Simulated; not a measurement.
RbCl (model cell, started as wurtzite), space group P6_3/mmc: partial phonon density of states against wavenumber.

Computed with an electronic-structure code: DFT PBEsol, scalar-relativistic, plane waves, PAW; PAW set soft_1. Settings: cutoff 420 eV, 6×6×4 k-mesh, 2×2×2 q-mesh, fixed occupations, PAW set soft 1. The program's warnings: image ties in doubt and phonon interpolation lacks quadrupole term. The relaxed cell left the space group of the starting entry, even within 0.1 Å, so it may not be the phase that the entry, or a measurement on it, describes. The program warns that the interpolation holds no quadrupole term, so branches close to Γ can be off in this crystal. The PAW files were made for PBE and serve the other functionals too. The starting cell was built on a prototype and not taken from a measurement, so the phase need not exist.

The partial phonon density of states has structure finer than the step of the table below, so its rows give means over 5 cm⁻¹, whole bins alone (the curve runs from -10 to 185 cm⁻¹). Peaks (cm⁻¹: height): Cl 119.8: 0.316; Rb 63.5: 0.123, 84.3: 0.0887, 119.8: 0.104.

Phonopy on the run's constants, 11x11x9 mesh, Gaussian sigma 2.0 cm-1. Interpolated from a 2×2×2 q mesh. Partial phonon density of states against wavenumber; means over each step; values in 1/cm⁻¹/cell:

| wavenumber (cm⁻¹) | Cl | Rb |
| --- | --- | --- |
| -5 | 2.0e-5 | 4.8e-5 |
| 0 | 2.1e-4 | 5.0e-4 |
| 5 | 9.7e-4 | 0.00233 |
| 10 | 0.00324 | 0.00784 |
| 15 | 0.00709 | 0.0173 |
| 20 | 0.00993 | 0.0246 |
| 25 | 0.0123 | 0.0314 |
| 30 | 0.0147 | 0.0388 |
| 35 | 0.0170 | 0.0470 |
| 40 | 0.0203 | 0.0594 |
| 45 | 0.0227 | 0.0714 |
| 50 | 0.0222 | 0.0781 |
| 55 | 0.0209 | 0.0861 |
| 60 | 0.0173 | 0.0998 |
| 65 | 0.0141 | 0.110 |
| 70 | 0.00916 | 0.0566 |
| 75 | 0.00846 | 0.0545 |
| 80 | 0.00820 | 0.0691 |
| 85 | 0.00831 | 0.0783 |
| 90 | 0.00356 | 0.0398 |
| 95 | 4.3e-4 | 0.00657 |
| 100 | 0.00544 | 4.2e-4 |
| 105 | 0.0469 | 0.00493 |
| 110 | 0.0939 | 0.0156 |
| 115 | 0.142 | 0.0371 |
| 120 | 0.274 | 0.0885 |
| 125 | 0.119 | 0.0305 |
| 130 | 0.0883 | 0.00944 |
| 135 | 0.0809 | 0.00626 |
| 140 | 0.0510 | 0.00667 |
| 145 | 0.0295 | 0.00629 |
| 150 | 0.0202 | 0.00529 |
| 155 | 0.0152 | 0.00483 |
| 160 | 0.00914 | 0.00326 |
| 165 | 0.00409 | 0.00156 |
| 170 | 5.6e-4 | 2.2e-4 |
| 175 | 2.2e-5 | 7.2e-6 |

Question: Describe the result.

The partial phonon density of states (Cl) has its highest peak at 120 cm⁻¹. The top quarter of the spectrum is 85 % motion of Cl, the lightest element.

Cost of the run (DFPT phonons, PBEsol, RbCl, 4 atoms, k-mesh 6×6×4, cutoff 420 eV, q-mesh 2×2×2): 46 s of wall time on 4 threads of AMD EPYC 9R14 (Zen 4), shared host.

[Hosts, paths, dates, database ids (printed as entryN), source tags and the programs' standing remarks are cut or masked in the printed files.]
